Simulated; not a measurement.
## Ag wire along [110], 8 atoms a period: bands by functional and under strain

Wanted: the relaxed geometry and the bands of the Ag wire along [110], 8 atoms a period.

Calculated with an electronic-structure code; DFT PBE, plane waves, PAW; relaxation of a wire's period, in the first sound run; inputs show where later runs differ.

Most raw output is cut from this account.

### Step 1. The starting structure

The cell holds 8 atoms: 8 Ag. Its edges and angles: a = 10.950 Å, b = 12.669 Å, c = 2.934 Å, α = 90.0°, β = 90.0°, γ = 90.0°. Vacuum lies along a and b. The structure's axis is c.

Coordinates:

```cif
data_structure
_symmetry_space_group_name_H-M 'P 1'
_symmetry_Int_Tables_number 1
_cell_length_a 10.9500
_cell_length_b 12.6690
_cell_length_c 2.9345
_cell_angle_alpha 90.000
_cell_angle_beta 90.000
_cell_angle_gamma 90.000
_cell_volume 407.09
loop_
_atom_site_label
_atom_site_type_symbol
_atom_site_fract_x
_atom_site_fract_y
_atom_site_fract_z
_atom_site_occupancy
Ag1 Ag 0.31050 0.73163 0.00000 1
Ag2 Ag 0.31050 0.50000 0.00000 1
Ag3 Ag 0.68950 0.73163 0.00000 1
Ag4 Ag 0.68950 0.50000 0.00000 1
Ag5 Ag 0.50000 0.38419 0.50000 1
Ag6 Ag 0.50000 0.61581 0.50000 1
Ag7 Ag 0.31050 0.26837 0.00000 1
Ag8 Ag 0.68950 0.26837 0.00000 1
```

### Step 2. Relaxation of atoms and period

Band widths follow the bond lengths, so the wire is relaxed first. The atoms and the third cell vector are free; the box across stays fixed as vacuum. A Fermi-Dirac smearing is set since the result may be a metal. The pressure printed is a third of the stress's trace over the whole box, vacuum included; only the stress along the axis is relaxed.

input.yaml reads:

```yaml
crystal:
  lattice:
    - [10.95, 0.0, 0.0]
    - [0.0, 12.669, 0.0]
    - [0.0, 0.0, 2.9344931419]
  atoms:
    - { symbol: Ag, position: [0.310502283, 0.731627302, 0.0] }
    - { symbol: Ag, position: [0.310502283, 0.499999459, 0.0] }
    - { symbol: Ag, position: [0.689497717, 0.731627302, 0.0] }
    - { symbol: Ag, position: [0.689497717, 0.499999459, 0.0] }
    - { symbol: Ag, position: [0.5, 0.384185537, 0.5] }
    - { symbol: Ag, position: [0.5, 0.61581338, 0.5] }
    - { symbol: Ag, position: [0.310502283, 0.268371616, 0.0] }
    - { symbol: Ag, position: [0.689497717, 0.268371616, 0.0] }
kpoints:
  mp_grid: { grid: [1, 1, 28] }
scf:
  occupations: { method: fermi_dirac, width: 0.05 }
hamiltonian:
  xc: pbe
relax:
  cell: { fix: [a, b, alpha, beta, gamma] }
  max_steps: 60
```

Started as:

```sh
$ dft run input.yaml --threads 8 --pin off --max-ram 16384MiB --backend cpu --events-out ev --progress --plain --runs-dir out
```

Wall time 25 s (8 threads of Arm Neoverse V2, shared host); peak memory 1.7 GiB.

Step by step:

```csv
step,energy less that of the first step (eV),largest force component (eV/Å),pressure (GPa),volume (Å³)
1,0.0000,0.4383,-1.79,407.09
2,-0.2530,0.2362,0.41,392.73
3,-0.2843,0.0357,-0.10,391.68
4,-0.2884,0.0283,-0.08,391.20
5,-0.2910,0.0120,-0.07,391.12
6,-0.2912,0.0019,-0.06,391.22
7*,-0.2884,0.0019,-0.06,391.22
```

Relaxation steps marked * repeat the geometry before them on a plane-wave basis chosen anew for their cell, so energy and pressure can jump there.

The run keeps the 8 symmetry operations that it works with, so distortions that break them were not tested.

```csv
cell as run,before,after,change
c (Å),2.934,2.820,-3.9 %
```

The atoms that moved most (Å, along periodic axes as changes of fractional coordinates times the final cell, across vacuum about the mean position):

```csv
atom,dx,dy,dz,length
Ag3,0.081,-0.177,0.000,0.194
Ag1,-0.081,-0.177,0.000,0.194
Ag8,0.081,0.177,0.000,0.194
Ag7,-0.081,0.177,0.000,0.194
Ag6,0.000,0.097,0.000,0.097
Ag5,0.000,-0.097,0.000,0.097
Ag4,-0.051,0.000,0.000,0.051
Ag2,0.051,0.000,0.000,0.051
```

Numbers from this step:

- energy at zero smearing: -60720.1022 eV
- cell length along the wire: 2.820 Å

The cell's length comes to 2.820 Å with spin left out.

### Step 3. The perfect wire

This step: DFT PBE, plane waves, PAW; channels and complex bands of a perfect wire.

At the relaxed period the Bloch states of the perfect wire are found at each energy: those that move forward count the open channels, and those that decay describe how a disturbance dies away inside the wire itself. An energy step of 0.035 eV is under the 0.039 eV that the program asks for its thermal average at 300 K.

input.yaml reads:

```yaml
crystal:
  lattice:
    - [10.95, 0.0, 0.0]
    - [0.0, 12.669, 0.0]
    - [0.0, 0.0, 2.8200648883]
  atoms:
    - { symbol: Ag, position: [0.30308833, 0.717678168, 0.0] }
    - { symbol: Ag, position: [0.315114333, 0.5, 0.0] }
    - { symbol: Ag, position: [0.69691167, 0.717678168, 0.0] }
    - { symbol: Ag, position: [0.684885667, 0.5, 0.0] }
    - { symbol: Ag, position: [0.5, 0.376525804, 0.5] }
    - { symbol: Ag, position: [0.5, 0.623474196, 0.5] }
    - { symbol: Ag, position: [0.30308833, 0.282321832, 0.0] }
    - { symbol: Ag, position: [0.69691167, 0.282321832, 0.0] }
kpoints:
  mp_grid: { grid: [1, 1, 29] }
  band_path: { path: ["Γ", Z], npoints: 50 }
scf:
  occupations: { method: fermi_dirac, width: 0.05 }
hamiltonian:
  xc: pbe
output:
  transmission:
    e_range: [-2, 2]
    de: 0.035
    kmesh: [1, 1]
    reduced_basis: true
    leads: [[0, 0]]
  dos: { e_range: [-5, 4] }
  write_potential: true
  write_density: true
  volumetric_format: npy
  elf: true
```

The job ended after 3.9 min (8 threads; peak memory 4.3 GiB).

Numbers from this step:

```yaml
energy_at_zero_smearing: -60720.0901 eV
channels_at_the_energy_nearest_the_fermi_level_one_spin: 6
conductance_of_the_lead_as_this_run_defines_it: 6.002 G₀
band_gap: 0 eV
```

Table of open channels of the lead, one spin by energy, zero at the Fermi level:

```csv
energy (eV),"open channels of the lead, one spin"
-2.000,4
-1.895,4
-1.790,4
-1.685,4
-1.615,4
-1.510,4
-1.405,4
-1.300,4
-1.195,5
-1.090,5
-0.985,5
-0.915,5
-0.810,5
-0.705,5
-0.600,5
-0.495,5
-0.390,6
-0.285,6
-0.215,6
-0.110,6
-0.005,6
0.100,6
0.205,7
0.310,7
0.415,7
0.485,7
0.590,8
0.695,8
0.800,8
0.905,8
1.010,8
1.115,7
1.185,7
1.290,7
1.395,7
1.500,7
1.605,7
1.710,8
1.815,8
1.885,9
```

The slowest values at each energy, most degenerate partners merged, listed up to 1.5 1/Å. Im kz of the slowest decaying states against energy, zero at the Fermi level:

```csv
energy (eV),decay 1 (Å⁻¹),decay 2 (Å⁻¹),decay 3 (Å⁻¹),decay 4 (Å⁻¹)
-2.000,0.313,0.315,0.335,0.394
-1.790,0.287,0.368,0.387,0.393
-1.615,0.249,0.385,0.406,0.420
-1.405,0.175,0.367,0.425,0.448
-1.195,0.340,0.424,0.448,0.48
-0.985,0.303,0.415,0.439,0.475
-0.810,0.261,0.401,0.425,0.468
-0.600,0.190,0.373,0.402,0.458
-0.390,0.331,0.371,0.446,0.461
-0.215,0.281,0.337,0.433,0.451
-0.005,0.192,0.286,0.416,0.437
0.205,0.213,0.396,0.421,0.422
0.415,0.0768,0.372,0.396,0.402
0.590,0.349,0.370,0.385,0.412
0.800,0.318,0.334,0.360,0.384
1.010,0.280,0.289,0.332,0.351
1.185,0.0557,0.241,0.243,0.304
1.395,0.0802,0.165,0.181,0.264
1.605,0.0130,0.0758,0.0936,0.209
1.815,0.0137,0.101,0.109,0.141
```

The electronic bands at the labelled points (eV, zero at the Fermi level):

```csv
point,band 73,band 74,band 75,band 76,band 77,band 78,band 79,band 80
Γ,-2.95,-2.87,-2.82,-2.29,-1.23,-0.39,0.16,0.44
halfway,-2.92,-2.36,-1.97,-0.84,0.04,0.99,1.32,1.76
Z,0.44,0.56,1.03,1.55,1.88,2.70,3.05,3.10
```

Electrostatic potential energy in the cb plane at fractional x = 0.303, with atoms of Ag within 0.2 Å of it. With pseudopotentials it is smooth inside the atoms' cores, unlike the true potential.

Values in eV, 24 rows by 15 columns, each cell a mean:
```
  7   7   7   7   7   7   7   7   7   7   7   7   7   7   7
  7   7   7   7   7   7   7   7   7   7   7   7   7   7   7
  7   7   7   7   7   7   7   7   7   7   7   7   7   7   7
  6   6   6   6   6   7   7   7   7   7   7   6   6   6   6
 -3  -2  -1   2   4   5   6   6   6   6   5   4   2  -1  -2
-28 -27 -23 -17  -8  -1   3   4   4   3  -1  -8 -17 -23 -27
-36 -36 -35 -29 -20  -8   0   3   3   0  -8 -20 -29 -35 -36
-31 -30 -26 -20 -11  -2   3   4   4   3  -2 -11 -20 -26 -30
 -7  -6  -4   0   3   5   6   6   6   6   5   3   0  -4  -6
  0   0   2   3   5   6   6   7   7   6   6   5   3   2   0
-22 -21 -17 -11  -4   1   4   5   5   4   1  -4 -11 -17 -21
-36 -36 -34 -27 -18  -7   1   3   3   1  -7 -18 -27 -34 -36
-34 -33 -30 -23 -14  -4   2   4   4   2  -4 -14 -23 -30 -33
-12 -11  -8  -4   1   4   5   6   6   5   4   1  -4  -8 -11
  2   2   3   4   5   6   6   7   7   6   6   5   4   3   2
-17 -16 -12  -7  -1   3   5   6   6   5   3  -1  -7 -12 -16
-35 -35 -32 -26 -17  -6   1   4   4   1  -6 -17 -26 -32 -35
-36 -35 -33 -27 -18  -7   1   3   3   1  -7 -18 -27 -33 -35
-19 -17 -14  -8  -2   2   4   5   5   4   2  -2  -8 -14 -17
  2   3   3   4   5   6   6   7   7   6   6   5   4   3   3
  6   6   7   7   7   7   7   7   7   7   7   7   7   7   6
  7   7   7   7   7   7   7   7   7   7   7   7   7   7   7
  7   7   7   7   7   7   7   7   7   7   7   7   7   7   7
  7   7   7   7   7   7   7   7   7   7   7   7   7   7   7
```
Columns run along c (2.8 Å; values clipped at the 3rd and 97th percentile), rows up along b (12.7 Å). Atoms in or near the plane, at fractional coordinates: Ag at (0.00, 0.72), Ag at (0.00, 0.50), Ag at (0.00, 0.28).

Valence density in the cb plane at fractional x = 0.303, with atoms of Ag within 0.2 Å of it. It is the smooth field of the valence electrons, not physical close to the nuclei.

Ten even steps from '0' (0 e/Å³) to '9' (19 e/Å³), each cell a mean:
```
000000000000000
000000000000000
000000000000000
000000000000000
000000000000000
332100000000123
986310000001368
542100000000124
000000000000000
000000000000000
211000000000011
875210000001257
653100000000135
000000000000000
000000000000000
110000000000001
764200000000246
875210000001257
110000000000001
000000000000000
000000000000000
000000000000000
000000000000000
000000000000000
```
Columns run along c (2.8 Å), rows up along b (12.7 Å). Atoms in or near the plane, at fractional coordinates: Ag at (0.00, 0.72), Ag at (0.00, 0.50), Ag at (0.00, 0.28).

ELF in the cb plane at fractional x = 0.303, with atoms of Ag within 0.2 Å of it. It is the smooth field of the valence electrons, not physical close to the nuclei.

Values, 24 rows by 15 columns, each cell a mean:
```
0.00 0.00 0.00 0.00 0.00 0.00 0.00 0.00 0.00 0.00 0.00 0.00 0.00 0.00 0.00
0.03 0.03 0.03 0.02 0.02 0.02 0.02 0.02 0.02 0.02 0.02 0.02 0.02 0.03 0.03
0.07 0.07 0.07 0.07 0.06 0.06 0.06 0.06 0.06 0.06 0.06 0.06 0.07 0.07 0.07
0.12 0.12 0.12 0.12 0.12 0.12 0.11 0.11 0.11 0.11 0.12 0.12 0.12 0.12 0.12
0.25 0.24 0.23 0.20 0.18 0.17 0.16 0.16 0.16 0.16 0.17 0.18 0.20 0.23 0.24
0.56 0.54 0.50 0.42 0.32 0.23 0.19 0.18 0.18 0.19 0.23 0.32 0.42 0.50 0.54
0.82 0.78 0.67 0.56 0.43 0.29 0.19 0.18 0.18 0.19 0.29 0.43 0.56 0.67 0.78
0.62 0.60 0.54 0.45 0.33 0.22 0.18 0.18 0.18 0.18 0.22 0.33 0.45 0.54 0.60
0.29 0.28 0.25 0.22 0.19 0.18 0.18 0.18 0.18 0.18 0.18 0.19 0.22 0.25 0.28
0.19 0.19 0.18 0.17 0.17 0.16 0.16 0.16 0.16 0.16 0.16 0.17 0.17 0.18 0.19
0.47 0.45 0.41 0.34 0.25 0.19 0.16 0.16 0.16 0.16 0.19 0.25 0.34 0.41 0.45
0.77 0.73 0.64 0.54 0.42 0.28 0.19 0.17 0.17 0.19 0.28 0.42 0.54 0.64 0.73
0.68 0.65 0.58 0.49 0.37 0.25 0.18 0.16 0.16 0.18 0.25 0.37 0.49 0.58 0.65
0.33 0.32 0.29 0.24 0.20 0.17 0.16 0.16 0.16 0.16 0.17 0.20 0.24 0.29 0.32
0.18 0.18 0.18 0.17 0.17 0.17 0.17 0.17 0.17 0.17 0.17 0.17 0.17 0.18 0.18
0.41 0.39 0.35 0.29 0.22 0.18 0.18 0.18 0.18 0.18 0.18 0.22 0.29 0.35 0.39
0.74 0.70 0.62 0.52 0.39 0.26 0.18 0.18 0.18 0.18 0.26 0.39 0.52 0.62 0.70
0.76 0.72 0.64 0.54 0.41 0.28 0.19 0.18 0.18 0.19 0.28 0.41 0.54 0.64 0.72
0.44 0.42 0.38 0.32 0.25 0.20 0.18 0.17 0.17 0.18 0.20 0.25 0.32 0.38 0.42
0.18 0.18 0.17 0.16 0.15 0.15 0.14 0.14 0.14 0.14 0.15 0.15 0.16 0.17 0.18
0.10 0.10 0.10 0.10 0.10 0.09 0.09 0.09 0.09 0.09 0.09 0.10 0.10 0.10 0.10
0.05 0.05 0.05 0.05 0.05 0.04 0.04 0.04 0.04 0.04 0.04 0.05 0.05 0.05 0.05
0.01 0.01 0.01 0.01 0.01 0.01 0.01 0.01 0.01 0.01 0.01 0.01 0.01 0.01 0.01
0.00 0.00 0.00 0.00 0.00 0.00 0.00 0.00 0.00 0.00 0.00 0.00 0.00 0.00 0.00
```
Columns run along c (2.8 Å), rows up along b (12.7 Å). Atoms in or near the plane, at fractional coordinates: Ag at (0.00, 0.72), Ag at (0.00, 0.50), Ag at (0.00, 0.28).

By hand: the program gives 3.3522 × 10^14 S/m² over the cell's cross-section of 138.73 Å² = 1.387 × 10^-18 m², so one cell conducts 4.650 × 10^-4 S. Divided by G0 = 2e²/h = 7.748 × 10^-5 S this is 6.00 G0, a resistance of 2.15 kΩ.

At the computed energy nearest the Fermi level there are 6 channels a spin, and the thermal average gives 6.00 G₀.

### Step 4. Another level of theory, level LDA, cutoff 420 eV

This step: DFT LDA, plane waves, PAW; bands of a perfect wire at the PBE geometry.

The atoms stay at the PBE geometry and the functional changes. At fixed atoms LDA and the gradient-corrected functionals usually give like bands; this run checks that. Against the first PBE run of this kind, the mesh along the wire has 22 points against 29.

input.yaml, the sections that differ from step 3:

```yaml
kpoints:
  mp_grid: { grid: [1, 1, 22] }
  band_path: { path: ["Γ", Z], npoints: 50 }
hamiltonian:
  xc: lda
# crystal, scf: as in step 3
# output: removed
```

The job ended after 10 s (8 threads; peak memory 1.8 GiB).

Numbers from this step:

```yaml
energy_at_zero_smearing: -59658.4121 eV
```

The electronic bands at the labelled points (eV, zero at the Fermi level):

```csv
point,band 73,band 74,band 75,band 76,band 77,band 78,band 79,band 80
Γ,-2.79,-2.71,-2.66,-2.24,-1.16,-0.34,0.22,0.51
halfway,-2.77,-2.30,-1.91,-0.80,0.10,1.04,1.37,1.82
Z,0.51,0.62,1.08,1.59,1.92,2.74,3.09,3.11
```

Bands cross the Fermi level, as under PBE at the relaxed period.

### Step 5. Another level of theory, level PBEsol, cutoff 420 eV

This step: DFT PBEsol, plane waves, PAW; bands of a perfect wire at the PBE geometry.

Edit input.yaml of step 4 so:

```diff
@@ -20,2 +20,2 @@
 hamiltonian:
-  xc: lda
+  xc: pbesol
```

Run time: 10 s. Hardware: 8 threads; peak memory 1.8 GiB; 80 s of CPU time.

The electronic bands at the labelled points (eV, zero at the Fermi level):

```csv
point,band 73,band 74,band 75,band 76,band 77,band 78,band 79,band 80
Γ,-2.82,-2.75,-2.70,-2.25,-1.17,-0.34,0.23,0.52
halfway,-2.81,-2.30,-1.92,-0.79,0.11,1.05,1.39,1.84
Z,0.50,0.60,1.05,1.58,1.91,2.72,3.08,3.15
```

Bands cross the Fermi level, as under PBE at the relaxed period.

### Step 6. Levels at the same atoms, level r2SCAN, cutoff 500 eV

This step: DFT r2SCAN, plane waves, PAW; bands of a perfect wire at the PBE geometry.

The atoms stay at the PBE geometry and the functional changes. r2SCAN also reads the kinetic-energy density; it often gives larger moments and wider gaps than PBE, at a higher cost. Against the first PBE run of this kind, the cutoff is 500 eV against 420 and the mesh along the wire has 22 points against 29.

Edit input.yaml of step 5 so:

```diff
@@ -20,2 +20,2 @@
 hamiltonian:
-  xc: pbesol
+  xc: r2scan
```

Run time: 17 s. Hardware: 8 threads; peak memory 2.8 GiB.

Electronic bands along the path, in eV, zero at the Fermi level:

```csv
point,band 73,band 74,band 75,band 76,band 77,band 78,band 79,band 80
Γ,-3.26,-3.17,-3.12,-2.36,-1.25,-0.40,0.22,0.51
halfway,-3.22,-2.43,-2.04,-0.85,0.09,1.03,1.43,1.87
Z,0.51,0.62,1.16,1.68,1.99,2.85,3.23,3.23
```

Bands cross the Fermi level, as under PBE at the relaxed period.

### Step 7. Two-component spinors

This step: DFT PBE, plane waves, fully relativistic PAW; bands of a perfect wire with spin-orbit coupling.

Spin-orbit coupling mixes the spins and splits bands that cross or touch without it, so it can open or close channels. Fully relativistic datasets take the place of the scalar ones. Against the first PBE run of this kind, the mesh along the wire has 18 points against 29.

Edit input.yaml of step 6 so:

```diff
@@ -15,3 +15,3 @@
 kpoints:
-  mp_grid: { grid: [1, 1, 22] }
+  mp_grid: { grid: [1, 1, 18] }
   band_path: { path: ["Γ", Z], npoints: 50 }
@@ -20,2 +20,6 @@
 hamiltonian:
-  xc: r2scan
+  xc: pbe
+  pseudopotentials: { kind: paw_fr }
+magnetization:
+  noncollinear: true
+  spin_orbit: true
```

Run time: 3 min. Hardware: 8 threads; peak memory 7.8 GiB; 24 min of CPU time.

This step gave:

```
energy at zero smearing : -60738.9124 eV
```

Electronic bands along the path, in eV, zero at the Fermi level:

```csv
point,band 145,band 146,band 147,band 148,band 153,band 154,band 155,band 156
Γ,-2.90,-2.90,-2.85,-2.85,-1.25,-1.25,-0.40,-0.40
halfway,-2.91,-2.91,-2.36,-2.36,0.02,0.02,0.98,0.98
Z,0.42,0.42,0.54,0.54,1.85,1.85,2.66,2.66
```

Bands cross the Fermi level, as under PBE at the relaxed period, with no moment.

### Step 8. Strain along the wire, period over the relaxed period 1.1, k-mesh 1×1×20

This step: DFT PBE, plane waves, PAW; relaxation at a fixed period.

The period is set to 1.1 times the relaxed one and the atoms relax within it: strain changes bond lengths and angles, which shifts the bands against each other. Against the first PBE run of this kind, the mesh along the wire has 20 points against 29.

The cell differs from the one that the last finished run ended in (c 2.820 → 3.102 Å).

Edit input.yaml of step 7 so:

```diff
@@ -4,3 +4,3 @@
     - [0.0, 12.669, 0.0]
-    - [0.0, 0.0, 2.8200648883]
+    - [0.0, 0.0, 3.1020713771]
   atoms:
@@ -15,3 +15,3 @@
 kpoints:
-  mp_grid: { grid: [1, 1, 18] }
+  mp_grid: { grid: [1, 1, 20] }
   band_path: { path: ["Γ", Z], npoints: 50 }
@@ -21,5 +21,6 @@
   xc: pbe
-  pseudopotentials: { kind: paw_fr }
-magnetization:
-  noncollinear: true
-  spin_orbit: true
+relax:
+  max_steps: 40
+  f_tol: 0.02
+output:
+  stress: true
```

The job ended after 29 s (8 threads; peak memory 2 GiB).

(Part 1 of 2 ends here.)

[Logs are printed without paths, hosts, clocks, repeated set-up lines and the standing remarks that a program may print on its own settings, such as how far it seeks lower states.]

[Hosts, paths, dates, database ids (printed as entryN), source tags and the programs' standing remarks are cut or masked in the printed files.]
